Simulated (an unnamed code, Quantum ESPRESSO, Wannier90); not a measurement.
# Ballistic channels from Wannier functions: zigzag Ca chain, bond 3.90 Å, width 1.6 Å, part 2 of 5

Aim: a Wannier model and the conductance steps that follow from it, for this wire: zigzag Ca chain, bond 3.90 Å, width 1.6 Å.

Quantum ESPRESSO 7.5 and Wannier90 3.1.0; plane-wave DFT, PBE, GBRV ultrasoft pseudopotentials; cross-check by the unnamed code with PAW datasets.

So far. Step 2 (Self-consistent run): The run needed 11 iterations to bring the estimated error under 1e-07 Ry; the largest force on any atom, held or free, is 0.03 eV/Å.

## (4) Neighbour list from wannier90 -pp

Level of this step: maximally localised Wannier functions and ballistic conductance; plane-wave DFT, PBE, GBRV ultrasoft pseudopotentials (Wannier90).

The .win file sets projections and windows: states in the frozen window are kept exactly, the outer window gives room to disentangle.

Input file wan.win:

```
num_wann = 18
num_bands = 34
num_iter = 200
num_print_cycles = 20
conv_tol = 1e-8
conv_window = 5
guiding_centres = true
dis_num_iter = 1500
dis_conv_tol = 1e-8
dis_win_min = -11.8560
dis_win_max = 8.1440
dis_froz_max = 0.6440
search_shells = 120
fermi_energy = -0.8560

transport = true
transport_mode = bulk
one_dim_axis = z
dist_cutoff = 21.24
dist_cutoff_mode = one_dim
tran_win_min = -4.0
tran_win_max = 2.0
tran_energy_step = 0.02

bands_plot = true
bands_num_points = 96
begin kpoint_path
G 0.0 0.0 0.0 Z 0.0 0.0 0.5
end kpoint_path

begin projections
Ca:s;p;d
end projections

begin unit_cell_cart
ang
  9.0000000000 0.0000000000 0.0000000000
  0.0000000000 8.0000000000 0.0000000000
  0.0000000000 0.0000000000 7.1133676975
end unit_cell_cart

begin atoms_frac
  Ca -0.0888888889 0.0000000000 0.0000000000
  Ca 0.0888888889 0.0000000000 0.5000000000
end atoms_frac

mp_grid = 1 1 6
begin kpoints
  0.0 0.0 0.0000000000
  0.0 0.0 0.1666666667
  0.0 0.0 0.3333333333
  0.0 0.0 0.5000000000
  0.0 0.0 0.6666666667
  0.0 0.0 0.8333333333
end kpoints
```

The run is started by

```console
$ OMP_NUM_THREADS=1 wannier90.x -pp wan > wan.pp.log
```

The program printed:

```text
+---------------------------------------------------+
             |                                                   |
             |                   WANNIER90                       |
             |                                                   |
             +---------------------------------------------------+
             |                                                   |
             |        Welcome to the Maximally-Localized         |
             |        Generalized Wannier Functions code         |
             |                             |
             |                                                   |
             |                                                   |
             |  Wannier90 Developer Group:                       |
             |    Giovanni Pizzi    (EPFL)                       |
             |    Valerio Vitale    (Cambridge)                  |
             |    David Vanderbilt  (Rutgers University)         |
             |    Nicola Marzari    (EPFL)                       |
             |    Ivo Souza         (Universidad del Pais Vasco) |
             |    Arash A. Mostofi  (Imperial College London)    |
             |    Jonathan R. Yates (University of Oxford)       |
             |                                                   |
             |  For the full list of Wannier90 3.x authors,      |
             |  please check the code documentation and the      |
             |  README on the GitHub page of the code            |
             |                                                   |
             |                                                   |
             |  Please cite                                      |
             |                                                   |
             |  [ref] "Wannier90 as a community code:            |
             |        new features and applications",            |
             |        G. Pizzi et al., J. Phys. Cond. Matt. 32,  |
             |        165902 (2020).                             |
             |            |
             |                                                   |
             |  in any publications arising from the use of      |
             |  this code. For the method please cite            |
             |                                                   |
             |  [ref] "Maximally Localized Generalised Wannier   |
             |         Functions for Composite Energy Bands"     |
             |         N. Marzari and D. Vanderbilt              |
             |         Phys. Rev. B 56 12847 (1997)              |
             |                                                   |
             |  [ref] "Maximally Localized Wannier Functions     |
             |         for Entangled Energy Bands"               |
             |         I. Souza, N. Marzari and D. Vanderbilt    |
             |         Phys. Rev. B 65 035109 (2001)             |
             |                                                   |
             |                                                   |
             | Copyright (c) 1996-2020                           |
             |        The Wannier90 Developer Group and          |
             |        individual contributors                    |
             |                                                   |
             |      Release: 3.1.0        5th March    2020      |
             |                                                   |
             | This program is free software; you can            |
             | redistribute it and/or modify it under the terms  |
             | of the GNU General Public License as published by |
             | the Free Software Foundation; either version 2 of |
             | the License, or (at your option) any later version|
             |                                                   |
             | This program is distributed in the hope that it   |
             | will be useful, but WITHOUT ANY WARRANTY; without |
             | even the implied warranty of MERCHANTABILITY or   |
             | FITNESS FOR A PARTICULAR PURPOSE. See the GNU     |
             | General Public License for more details.          |
             |                                                   |
             | You should have received a copy of the GNU General|
             | Public License along with this program; if not,   |
             | write to the Free Software Foundation, Inc.,      |
             | 675 Mass Ave, Cambridge, MA 02139, USA.           |
             |                                                   |
             +---------------------------------------------------+
[date or host left out]
             +---------------------------------------------------+

 ******************************************************************************
 * -> Using CODATA 2006 constant values                                       *
 *    (                      *
 * -> Using Bohr value from CODATA                                            *
 ******************************************************************************

 Running in serial (with parallel executable)

                                    ------
                                    SYSTEM
                                    ------

                              Lattice Vectors (Ang)
                    a_1     9.000000   0.000000   0.000000
                    a_2     0.000000   8.000000   0.000000
                    a_3     0.000000   0.000000   7.113368

                   Unit Cell Volume:     512.16247  (Ang^3)

                        Reciprocal-Space Vectors (Ang^-1)
                    b_1     0.698132   0.000000   0.000000
                    b_2     0.000000   0.785398   0.000000
                    b_3     0.000000   0.000000   0.883293

 *----------------------------------------------------------------------------*
 |   Site       Fractional Coordinate          Cartesian Coordinate (Ang)     |
 +----------------------------------------------------------------------------+
 | Ca   1  -0.08889   0.00000   0.00000   |   -0.80000   0.00000   0.00000    |
 | Ca   2   0.08889   0.00000   0.50000   |    0.80000   0.00000   3.55668    |
 *----------------------------------------------------------------------------*
                                ------------
                                K-POINT GRID
                                ------------

             Grid size =  1 x  1 x  6      Total points =    6

 *---------------------------------- MAIN ------------------------------------*
 |  Number of Wannier Functions               :                18             |
[...]
|  Iterations before starting guiding centres:                 0             |
 |  Iterations between using guiding centres  :                 1             |
 *----------------------------------------------------------------------------*
 *------------------------------- DISENTANGLE --------------------------------*
 |  Using band disentanglement                :                 T             |
 |  Total number of iterations                :              1500             |
 |  Mixing ratio                              :             0.500             |
 |  Convergence tolerence                     :         1.000E-08             |
 |  Convergence window                        :                 3             |
 *----------------------------------------------------------------------------*
 *-------------------------------- PLOTTING ----------------------------------*
 |  Plotting interpolated bandstructure       :                 T             |
 |   Number of K-path sections                :                 1             |
 |   Divisions along first K-path section     :                96             |
 |   Output format                            :           gnuplot             |
 |   Output mode                              :               s-k             |
 *----------------------------------------------------------------------------*
 |   K-space path sections:                                                   |
 |    From: G       0.000  0.000  0.000     To: Z       0.000  0.000  0.500   |
 *----------------------------------------------------------------------------*
 *------------------------------- TRANSPORT ----------------------------------*
 |  Transport mode                            :              bulk             |
 |   Hamiltonian from external files          :                 F             |
 |   System extended in                       :                 z             |
 |   Centre of the unit cell to which WF are translated (fract. coords):      |
 |                                       0.000000,    0.000000,    0.000000   |
 |  Fermi energy (eV)                         :            -0.856             |
 *----------------------------------------------------------------------------*

 *---------------------------------- K-MESH ----------------------------------*
 +----------------------------------------------------------------------------+
 |                    Distance to Nearest-Neighbour Shells                    |
 |                    ------------------------------------                    |
 |          Shell             Distance (Ang^-1)          Multiplicity         |
 |          -----             -----------------          ------------         |
 |             1                   0.147215                      2            |
 |             2                   0.294431                      2            |
 |             3                   0.441646                      2            |
 |             4                   0.588862                      2            |
 |             5                   0.698132                      2            |
 |             6                   0.713485                      4            |
 |             7                   0.736077                      2            |
 |             8                   0.757679                      4            |
 |             9                   0.785398                      2            |
 |            10                   0.799076                      4            |
 |            11                   0.826099                      4            |
 |            12                   0.838773                      4            |
 |            13                   0.883293                      2            |
 |            14                   0.901056                      4            |
 |            15                   0.913316                      4            |
 |            16                   0.981636                      4            |
[...]
|           113                   2.208232                      2            |
 |           114                   2.219978                      4            |
 |           115                   2.226828                      8            |
 |           116                   2.236815                      4            |
 |           117                   2.241654                      8            |
 |           118                   2.251749                      4            |
 |           119                   2.256050                      4            |
 |           120                   2.256110                      8            |
 +----------------------------------------------------------------------------+
 | The b-vectors are chosen automatically                                     |
 | SVD found small singular value, Rejecting this shell and trying the next   |
 | SVD found small singular value, Rejecting this shell and trying the next   |
 | The following shells are used:   1,  5,  9                                 |
 +----------------------------------------------------------------------------+
 |                        Shell   # Nearest-Neighbours                        |
 |                        -----   --------------------                        |
 |                          1               2                                 |
 |                          5               2                                 |
 |                          9               2                                 |
 +----------------------------------------------------------------------------+
 | Completeness relation is fully satisfied [Eq. (B1), PRB 56, 12847 (1997)]  |
 +----------------------------------------------------------------------------+
 |                  b_k Vectors (Ang^-1) and Weights (Ang^2)                  |
 |                  ----------------------------------------                  |
 |            No.         b_k(x)      b_k(y)      b_k(z)        w_b           |
 |            ---        --------------------------------     --------        |
 |             1         0.000000    0.000000    0.147215    23.070834        |
 |             2         0.000000    0.000000   -0.147215    23.070834        |
 |             3         0.698132    0.000000    0.000000     1.025877        |
 |             4        -0.698132    0.000000    0.000000     1.025877        |
 |             5         0.000000    0.785398    0.000000     0.810569        |
 |             6         0.000000   -0.785398    0.000000     0.810569        |
 +----------------------------------------------------------------------------+
 |                           b_k Directions (Ang^-1)                          |
 |                           -----------------------                          |
 |            No.           x           y           z                         |
 |            ---        --------------------------------                     |
 |             1         0.000000    0.000000    0.147215                     |
 |             2         0.698132    0.000000    0.000000                     |
 |             3         0.000000    0.785398    0.000000                     |
 +----------------------------------------------------------------------------+

 *============================================================================*

 Starting a new Wannier90 calculation ...

 Exiting... wan.nnkp written.
```

## (5) Overlaps and projections

pw2wannier90.x computes the overlaps between neighbouring k-points and the projections.

Input file wan.p2w.in:

```
&inputpp
  prefix = 'nscf'
  outdir = './out'
  seedname = 'wan'
  write_mmn = .true.
  write_amn = .true.
  write_unk = .false.
/
```

The run is started by

```console
$ OMP_NUM_THREADS=1 mpirun -n 2 pw2wannier90.x -in wan.p2w.in > wan.p2w.out
```

The program printed:

```text
[banner, memory and clock lines left out]
Program PW2WANNIER v.7.5 starts

          URL

     Reading nscf_save data

     ./out/nscf.save/

     IMPORTANT: XC functional enforced from input :
     Exchange-correlation= PBE
                           (   1   4   3   4   0   0   0)
     Any further DFT definition will be discarded
     Please, verify this is what you really want

     Reading collected, re-writing distributed wavefunctions

      Spin CASE ( default = unpolarized )

  Wannier mode is: standalone

  -----------------
  *** Reading nnkp
  -----------------

  Checking info from wannier.nnkp file

  - Real lattice is ok
  - Reciprocal lattice is ok
  - K-points are ok
  - Number of wannier functions is ok ( 18)
  - All guiding functions are given

  Projections:
   -0.088890    0.000000    0.000000  0  1  1    1.000000
   -0.088890    0.000000    0.000000  1  1  1    1.000000
   -0.088890    0.000000    0.000000  1  2  1    1.000000
   -0.088890    0.000000    0.000000  1  3  1    1.000000
   -0.088890    0.000000    0.000000  2  1  1    1.000000
   -0.088890    0.000000    0.000000  2  2  1    1.000000
   -0.088890    0.000000    0.000000  2  3  1    1.000000
   -0.088890    0.000000    0.000000  2  4  1    1.000000
   -0.088890    0.000000    0.000000  2  5  1    1.000000
    0.088890    0.000000    0.395187  0  1  1    1.000000
    0.088890    0.000000    0.395187  1  1  1    1.000000
    0.088890    0.000000    0.395187  1  2  1    1.000000
    0.088890    0.000000    0.395187  1  3  1    1.000000
    0.088890    0.000000    0.395187  2  1  1    1.000000
    0.088890    0.000000    0.395187  2  2  1    1.000000
    0.088890    0.000000    0.395187  2  3  1    1.000000
    0.088890    0.000000    0.395187  2  4  1    1.000000
    0.088890    0.000000    0.395187  2  5  1    1.000000

  Reading data about k-point neighbours

  All neighbours are found

  Opening pp-files

  *** Compute  A projections

  Number of local k points =        6
       1       2       3       4       5       6
  AMN calculated

  ---------------
  *** Compute  M
  ---------------

  Number of local k points =        6
       1       2       3       4       5       6
  MMN calculated

  *** Orbital terms are not computed

  *** SHC terms are not computed

  ----------------
  *** Write bands
  ----------------

  *** Plot info is not printed

  *** Parity info is not printed

  ------------
  *** Stop pp
  ------------

     Internal routines:
```

(Continued in part 3 of 5.)

[Logs are printed without paths, hosts, clocks, repeated set-up lines and the standing remarks that a program may print on its own settings, such as how far it seeks lower states.]

[Hosts, paths, dates, database ids (printed as entryN), source tags and the programs' standing remarks are cut or masked in the printed files.]

[Maps of the electrostatic potential energy from the unnamed code leave out the sawtooth potential of an applied field or a dipole correction, so their vacuum need not be flat; planar profiles and work functions include it.]
